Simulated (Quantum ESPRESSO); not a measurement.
# Simulated XPS, UPS and emission spectra of CsSnI3, part 6 of 17

Wanted: projected DOS of CsSnI3, weighted into photoemission and X-ray emission spectra, at several levels of theory.

Quantum ESPRESSO 7.5; DFT, PBE, plane waves, ultrasoft GBRV pseudopotentials, scalar-relativistic (the session's first sound run).

So far. Step 5 (The base run: bands): The path shows a direct gap of 0.30 eV (valence top at R, conduction bottom at R). Step 6 (With spin–orbit coupling: self-consistent run): The run ends at a pressure of 0.80 GPa.

The database entry behind the starting cell lists a temperature of 500 K, so it need not match the best structure at ambient conditions.

### 7. With spin–orbit coupling: levels for the DOS

Level of this step: DFT, PBE, plane waves, norm-conserving PseudoDojo pseudopotentials, with spin-orbit coupling (Quantum ESPRESSO).

The levels for the density of states are solved on the fixed potential, without another SCF cycle.

Contents of nscf.in:

```
&control
  calculation = 'nscf'
  prefix = 'pes'
  outdir = './tmp'
  pseudo_dir = './pp'
  verbosity = 'high'
/
&system
  ibrav = 0
  nat = 5
  ntyp = 3
  ecutwfc = 72.0
  ecutrho = 288.0
  occupations = 'smearing'
  nbnd = 72
  smearing = 'fd'
  degauss = 0.00147
  noncolin = .true.
  lspinorb = .true.
/
&electrons
  conv_thr = 3e-08
  mixing_beta = 0.5
  electron_maxstep = 120
  diago_full_acc = .true.
/
ATOMIC_SPECIES
Cs 132.9055 Cs.upf
I 126.9045 I.upf
Sn 118.7100 Sn.upf
CELL_PARAMETERS angstrom
 6.205700000 0.000000000 0.000000000
 0.000000000 6.205700000 0.000000000
 0.000000000 0.000000000 6.205700000
ATOMIC_POSITIONS crystal
Cs 0.000000000 0.000000000 0.000000000
I 0.500000000 0.500000000 0.000000000
I 0.500000000 0.000000000 0.500000000
I 0.000000000 0.500000000 0.500000000
Sn 0.500000000 0.500000000 0.500000000
K_POINTS automatic
6 6 6 0 0 0
```

Command:

```bash
OMP_NUM_THREADS=1 mpirun -n 4 pw.x -nk 4 -in nscf.in > nscf.out
```

The log of the run:

```text
[banner, memory and clock lines left out]
Program PWSCF v.7.5 starts

          URL

     Atomic positions and unit cell read from directory:
     ./tmp/pes.save/

     Message from routine setup:
     using ibrav=0 with symmetry is DISCOURAGED, use correct ibrav instead

     G-vector sticks info

     bravais-lattice index     =            0
     lattice parameter (alat)  =      11.7271  a.u.
     unit-cell volume          =    1612.7570 (a.u.)^3
     number of atoms/cell      =            5
     number of atomic types    =            3
     number of electrons       =        44.00
     number of Kohn-Sham states=           72
     kinetic-energy cutoff     =      72.0000  Ry
     charge density cutoff     =     288.0000  Ry
     Exchange-correlation= PBE
                           (   1   4   3   4   0   0   0)
     Non magnetic calculation with spin-orbit

     celldm(1)=  11.727073  celldm(2)=   0.000000  celldm(3)=   0.000000
     celldm(4)=   0.000000  celldm(5)=   0.000000  celldm(6)=   0.000000

     crystal axes: (cart. coord. in units of alat)
               a(1) = (   1.000000   0.000000   0.000000 )
               a(2) = (   0.000000   1.000000   0.000000 )
               a(3) = (   0.000000   0.000000   1.000000 )

     reciprocal axes: (cart. coord. in units 2 pi/alat)
               b(1) = (  1.000000  0.000000  0.000000 )
               b(2) = (  0.000000  1.000000  0.000000 )
               b(3) = (  0.000000  0.000000  1.000000 )

     PseudoPot. # 1 for Cs read from file:
     ./pp/Cs.upf
     Pseudo is Norm-conserving + core correction, Zval =  9.0
     Generated using ONCVPSP code by D. R. Hamann
     Using radial grid of 2414 points, 14 beta functions with:
                l(1) =   0
                l(2) =   0
                l(3) =   1
                l(4) =   1
                l(5) =   1
                l(6) =   1
                l(7) =   2
                l(8) =   2
                l(9) =   2
               l(10) =   2
               l(11) =   3
               l(12) =   3
               l(13) =   3
               l(14) =   3

     PseudoPot. # 2 for I  read from file:
     ./pp/I.upf
     Pseudo is Norm-conserving + core correction, Zval =  7.0
     Generated using ONCVPSP code by D. R. Hamann
     Using radial grid of 1210 points, 10 beta functions with:
                l(1) =   0
                l(2) =   0
[...]
PseudoPot. # 3 for Sn read from file:
     ./pp/Sn.upf
     Pseudo is Norm-conserving + core correction, Zval = 14.0
     Generated using ONCVPSP code by D. R. Hamann
     Using radial grid of 1668 points, 10 beta functions with:
[...]
l(3) =   1
                l(4) =   1
                l(5) =   1
                l(6) =   1
                l(7) =   2
                l(8) =   2
                l(9) =   2
               l(10) =   2

     atomic species   valence    mass     pseudopotential
     Cs                9.00   132.90550     Cs( 1.00)
     I                 7.00   126.90450     I ( 1.00)
     Sn               14.00   118.71000     Sn( 1.00)

     48 Sym. Ops., with inversion, found

                                    s                        frac. trans.

      isym =  1     identity

 cryst.   s( 1) = (     1          0          0      )
                  (     0          1          0      )
                  (     0          0          1      )

 cart.    s( 1) = (  1.0000000  0.0000000  0.0000000 )
                  (  0.0000000  1.0000000  0.0000000 )
                  (  0.0000000  0.0000000  1.0000000 )

      isym =  2     180 deg rotation - cart. axis [0,0,1]

 cryst.   s( 2) = (    -1          0          0      )
                  (     0         -1          0      )
                  (     0          0          1      )

 cart.    s( 2) = ( -1.0000000  0.0000000  0.0000000 )
                  (  0.0000000 -1.0000000  0.0000000 )
                  (  0.0000000  0.0000000  1.0000000 )

      isym =  3     180 deg rotation - cart. axis [0,1,0]

 cryst.   s( 3) = (    -1          0          0      )
                  (     0          1          0      )
                  (     0          0         -1      )

 cart.    s( 3) = ( -1.0000000  0.0000000  0.0000000 )
                  (  0.0000000  1.0000000  0.0000000 )
                  (  0.0000000  0.0000000 -1.0000000 )

      isym =  4     180 deg rotation - cart. axis [1,0,0]

 cryst.   s( 4) = (     1          0          0      )
                  (     0         -1          0      )
                  (     0          0         -1      )

 cart.    s( 4) = (  1.0000000  0.0000000  0.0000000 )
                  (  0.0000000 -1.0000000  0.0000000 )
                  (  0.0000000  0.0000000 -1.0000000 )

      isym =  5     180 deg rotation - cart. axis [1,1,0]

 cryst.   s( 5) = (     0          1          0      )
[...]
cart.    s( 5) = (  0.0000000  1.0000000  0.0000000 )
[...]
isym =  6     180 deg rotation - cart. axis [1,-1,0]

 cryst.   s( 6) = (     0         -1          0      )
[...]
cart.    s( 6) = (  0.0000000 -1.0000000  0.0000000 )
[...]
isym =  7      90 deg rotation - cart. axis [0,0,-1]

 cryst.   s( 7) = (     0         -1          0      )
[...]
cart.    s( 7) = (  0.0000000  1.0000000  0.0000000 )
[...]
isym =  8      90 deg rotation - cart. axis [0,0,1]

 cryst.   s( 8) = (     0          1          0      )
[...]
cart.    s( 8) = (  0.0000000 -1.0000000  0.0000000 )
[...]
isym =  9     180 deg rotation - cart. axis [1,0,1]

 cryst.   s( 9) = (     0          0          1      )
[...]
cart.    s( 9) = (  0.0000000  0.0000000  1.0000000 )
[...]
isym = 10     180 deg rotation - cart. axis [-1,0,1]

 cryst.   s(10) = (     0          0         -1      )
[...]
cart.    s(10) = (  0.0000000  0.0000000 -1.0000000 )
[...]
isym = 11      90 deg rotation - cart. axis [0,1,0]

 cryst.   s(11) = (     0          0         -1      )
[...]
cart.    s(11) = (  0.0000000  0.0000000  1.0000000 )
[...]
isym = 12      90 deg rotation - cart. axis [0,-1,0]

 cryst.   s(12) = (     0          0          1      )
[...]
cart.    s(12) = (  0.0000000  0.0000000 -1.0000000 )
[...]
isym = 13     180 deg rotation - cart. axis [0,1,1]

 cryst.   s(13) = (    -1          0          0      )
[...]
k(    2) = (   0.0000000   0.0000000   0.1666667), wk =   0.0277778
        k(    3) = (   0.0000000   0.0000000   0.3333333), wk =   0.0277778
        k(    4) = (   0.0000000   0.0000000  -0.5000000), wk =   0.0138889
        k(    5) = (   0.0000000   0.1666667   0.1666667), wk =   0.0555556
        k(    6) = (   0.0000000   0.1666667   0.3333333), wk =   0.1111111
        k(    7) = (   0.0000000   0.1666667  -0.5000000), wk =   0.0555556
        k(    8) = (   0.0000000   0.3333333   0.3333333), wk =   0.0555556
        k(    9) = (   0.0000000   0.3333333  -0.5000000), wk =   0.0555556
        k(   10) = (   0.0000000  -0.5000000  -0.5000000), wk =   0.0138889
        k(   11) = (   0.1666667   0.1666667   0.1666667), wk =   0.0370370
        k(   12) = (   0.1666667   0.1666667   0.3333333), wk =   0.1111111
        k(   13) = (   0.1666667   0.1666667  -0.5000000), wk =   0.0555556
        k(   14) = (   0.1666667   0.3333333   0.3333333), wk =   0.1111111
        k(   15) = (   0.1666667   0.3333333  -0.5000000), wk =   0.1111111
        k(   16) = (   0.1666667  -0.5000000  -0.5000000), wk =   0.0277778
[...]
cryst. coord.
[...]
k(   13) = (   0.1666667   0.1666667  -0.5000000), wk =   0.0555556
        k(   14) = (   0.1666667   0.3333333   0.3333333), wk =   0.1111111
        k(   15) = (   0.1666667   0.3333333  -0.5000000), wk =   0.1111111
        k(   16) = (   0.1666667  -0.5000000  -0.5000000), wk =   0.0277778
        k(   17) = (   0.3333333   0.3333333   0.3333333), wk =   0.0370370
        k(   18) = (   0.3333333   0.3333333  -0.5000000), wk =   0.0555556
        k(   19) = (   0.3333333  -0.5000000  -0.5000000), wk =   0.0277778
        k(   20) = (  -0.5000000  -0.5000000  -0.5000000), wk =   0.0046296

     Dense  grid:   133219 G-vectors     FFT dimensions: (  64,  64,  64)

     Dynamical RAM for                 wfc:      36.56 MB

     Dynamical RAM for     wfc (w. buffer):      36.56 MB

     Dynamical RAM for           str. fact:       6.10 MB

     Dynamical RAM for           local pot:       0.00 MB

     Dynamical RAM for          nlocal pot:      50.27 MB

     Dynamical RAM for                qrad:      28.62 MB

     Dynamical RAM for          rho,v,vnew:      48.39 MB

     Dynamical RAM for           G-vectors:       8.64 MB

     Dynamical RAM for          h,s,v(r/c):       0.95 MB

     Dynamical RAM for          <psi|beta>:       0.44 MB

     Dynamical RAM for                 psi:      73.12 MB

     Dynamical RAM for                hpsi:      73.12 MB

     Dynamical RAM for      wfcinit/wfcrot:      54.96 MB

     The potential is recalculated from file :
     ./tmp/pes.save/charge-density

     Starting wfcs are   52 randomized atomic wfcs +   20 random wfcs

     Band Structure Calculation
     Davidson diagonalization with overlap

     Computing kpt #:     1  of     5 on this pool
     c_bands:  1 eigenvalues not converged

     Computing kpt #:     2  of     5 on this pool

     Computing kpt #:     3  of     5 on this pool

     Computing kpt #:     4  of     5 on this pool

     Computing kpt #:     5  of     5 on this pool

     ethr =  6.82E-11,  avg # of iterations = 82.5

     End of band structure calculation

          k = 0.0000 0.0000 0.0000 ( 16663 PWs)   bands (ev):

   -18.3660 -18.3660 -18.3660 -18.3660 -17.9609 -17.9609 -17.3322 -17.3322
   -17.3322 -17.3322 -17.3203 -17.3203  -8.9399  -8.9399  -8.2150  -8.2150
    -8.2150  -8.2150  -5.9031  -5.9031  -4.2804  -4.2804  -4.2804  -4.2804
    -1.8825  -1.8825  -0.5216  -0.5216  -0.5216  -0.5216  -0.3352  -0.3352
     1.4672   1.4672   1.8443   1.8443   1.8443   1.8443   2.2911   2.2911
     2.4700   2.4700   2.4700   2.4700   6.5009   6.5009   7.4270   7.4270
     7.4270   7.4270   7.7602   7.7602   7.7602   7.7602   7.7802   7.7802
     8.7482   8.7482   9.1762   9.1762   9.1762   9.1762  10.0941  10.0941
    10.0941  10.0941  10.1564  10.1564  12.3364  12.3364  12.3364  12.3364

     occupation numbers
     1.0000   1.0000   1.0000   1.0000   1.0000   1.0000   1.0000   1.0000
     1.0000   1.0000   1.0000   1.0000   1.0000   1.0000   1.0000   1.0000
     1.0000   1.0000   1.0000   1.0000   1.0000   1.0000   1.0000   1.0000
     1.0000   1.0000   1.0000   1.0000   1.0000   1.0000   1.0000   1.0000
     1.0000   1.0000   1.0000   1.0000   1.0000   1.0000   1.0000   1.0000
     1.0000   1.0000   1.0000   1.0000   0.0000   0.0000   0.0000   0.0000
     0.0000   0.0000   0.0000   0.0000   0.0000   0.0000   0.0000   0.0000
[...]
k = 0.0000 0.0000 0.1667 ( 16652 PWs)   bands (ev):

[...]
occupation numbers
[...]
k = 0.0000 0.0000 0.3333 ( 16652 PWs)   bands (ev):

[...]
occupation numbers
[...]
k = 0.0000 0.0000-0.5000 ( 16648 PWs)   bands (ev):

[...]
occupation numbers
[...]
k = 0.0000 0.1667 0.1667 ( 16659 PWs)   bands (ev):

[...]
occupation numbers
[...]
k = 0.0000 0.1667 0.3333 ( 16645 PWs)   bands (ev):

[...]
occupation numbers
[...]
k = 0.0000 0.1667-0.5000 ( 16628 PWs)   bands (ev):

[...]
occupation numbers
[...]
k = 0.0000 0.3333 0.3333 ( 16602 PWs)   bands (ev):

[...]
occupation numbers
[...]
k = 0.0000 0.3333-0.5000 ( 16638 PWs)   bands (ev):

[...]
occupation numbers
[...]
k = 0.0000-0.5000-0.5000 ( 16652 PWs)   bands (ev):

[...]
occupation numbers
[...]
k = 0.1667 0.1667 0.1667 ( 16629 PWs)   bands (ev):

[...]
occupation numbers
[...]
k = 0.1667 0.1667 0.3333 ( 16626 PWs)   bands (ev):

[...]
occupation numbers
[...]
k = 0.1667 0.1667-0.5000 ( 16606 PWs)   bands (ev):

[...]
occupation numbers
[...]
k = 0.1667 0.3333 0.3333 ( 16640 PWs)   bands (ev):

[...]
occupation numbers
[...]
k = 0.1667 0.3333-0.5000 ( 16656 PWs)   bands (ev):

[...]
occupation numbers
[...]
k = 0.1667-0.5000-0.5000 ( 16700 PWs)   bands (ev):

[...]
occupation numbers
[...]
k = 0.3333 0.3333 0.3333 ( 16668 PWs)   bands (ev):

[...]
occupation numbers
[...]
k = 0.3333 0.3333-0.5000 ( 16684 PWs)   bands (ev):

[...]
occupation numbers
[...]
k = 0.3333-0.5000-0.5000 ( 16648 PWs)   bands (ev):

[...]
occupation numbers
[...]
k =-0.5000-0.5000-0.5000 ( 16656 PWs)   bands (ev):

[...]
occupation numbers
[...]
1.0000   1.0000   1.0000   1.0000   1.0000   1.0000   1.0000   1.0000
     1.0000   1.0000   1.0000   1.0000   1.0000   1.0000   1.0000   1.0000
     1.0000   1.0000   1.0000   1.0000   1.0000   1.0000   1.0000   1.0000
     1.0000   1.0000   1.0000   1.0000   1.0000   1.0000   1.0000   1.0000
     1.0000   1.0000   0.9030   0.9030   0.0970   0.0970   0.0000   0.0000
     0.0000   0.0000   0.0000   0.0000   0.0000   0.0000   0.0000   0.0000
     0.0000   0.0000   0.0000   0.0000   0.0000   0.0000   0.0000   0.0000
     0.0000   0.0000   0.0000   0.0000   0.0000   0.0000   0.0000   0.0000

     the Fermi energy is     4.3798 ev
     (compare with:     4.3799 eV, computed in scf)

     XML data file, pseudopotentials, collected wavefunctions

                                        0.00s GPU  (     490 calls)
```

Elapsed: 4.2 min, on 4 MPI ranks of Arm Neoverse V2, shared host.

(Part 6 of 17 ends here.)

[Logs are printed without paths, hosts, clocks, repeated set-up lines and the standing remarks that a program may print on its own settings, such as how far it seeks lower states.]

[Hosts, paths, dates, database ids (printed as entryN), source tags and the programs' standing remarks are cut or masked in the printed files.]

[Maps of the electrostatic potential energy from the unnamed code leave out the sawtooth potential of an applied field or a dipole correction, so their vacuum need not be flat; work functions include it.]

[Peak lists hold at most the 14 tallest peaks of each spectrum; further lines can be left out.]
